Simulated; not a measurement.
# MoSi2P4 bilayer, AA': dipole of the cell against applied field, fitted and tested on a withheld row

System: MoSi2P4 bilayer, AA', 8 P, 4 Si and 2 Mo in the cell. Cell as run: a = 3.413, b = 3.413, c = 39.879 Å, angles 90.0, 90.0, 120.0°, 14 atoms. From the study “MoSi2P4 bilayer (AA') in a perpendicular field”.

Method: plane-wave DFT, PBE-D3(BJ), built-in PAW; response to a field along the normal, atoms held. The program's warnings: vacuum below Fermi and xc potential rough in thin density. Semilocal functionals give gaps that are too small, and excitons are not included. The field series itself is without spin-orbit coupling. The outer anions sit over the metal atoms, one of several polytypes of such layers and not the lowest for every compound.

Computed values, one withheld:

```
applied field (V/Å)  dipole of the cell (e·Å)
              -0.05                   -0.0630
                  0                    0.0000
               0.05                    0.0630
                0.1                         ?
                0.2                    0.2519
                0.3                    0.3779
```

**Question.** Choose a law, fit it, and give the withheld dipole of the cell (applied field = 0.1 V/Å).

**Law.** In a weak field the induced dipole is proportional to the field, so the points should lie on a straight line whose intercept is the permanent dipole. In symbols, p = c0 + c1 F, with dipole of the cell in e·Å.

**Fit.** Least squares on 5 rows: the means are 0.1 for F and 0.12596 for the value; the sums about the means are Sxx = 0.085 and Sxy = 0.10707. So c1 = Sxy/Sxx = 1.25965 and c0 = 0.12596 − c1 × 0.1 = -4.7059e-6.

```
applied field (V/Å)  computed       fit  computed − fit
              -0.05   -0.0630  -0.06299        -0.00001
                  0    0.0000   0.00000         0.00000
               0.05    0.0630   0.06298         0.00002
                0.2    0.2519   0.25193        -0.00003
                0.3    0.3779   0.37789         0.00001
```

The slope, 1.26 e Å²/V, is the response of the cell; times 14.40 eV Å it is a polarisability volume α of 18.1 Å³. Over the cell's area of 10.09 Å², 4πα/A = 22.6 Å, which in a slab model is d (1 − 1/ε).

**Prediction.** At applied field = 0.1 V/Å the law predicts 0.12596 e·Å. The computed value is 0.1260 e·Å, within one unit of its last digit of the prediction. The row lies between fitted rows, so this is an interpolation. The miss is of the size of the rounding of the printed values.

Wall times in the study that this comes from, which may hold more runs than are used here (PBE-D3(BJ), Si2MoP4, 14 atoms, k-mesh 18×18×1, cutoff 420 eV), all on 4 threads of Intel Xeon Platinum 8375C at 2.90GHz (Ice Lake), shared host:

| run | runs | wall time |
| --- | --- | --- |
| SCF, bands and DOS | 2 | 70 to 84 s each |
| SCF and bands | 4 | 36 to 57 s each |

[Logs are printed without paths, hosts, clocks, repeated set-up lines and the standing remarks that a program may print on its own settings, such as how far it seeks lower states.]

[Hosts, paths, dates, database ids (printed as entryN), source tags and the programs' standing remarks are cut or masked in the printed files.]

[Maps of the electrostatic potential energy from the program leave out the sawtooth potential of an applied field or a dipole correction, so their vacuum need not be flat; planar profiles and work functions include it.]
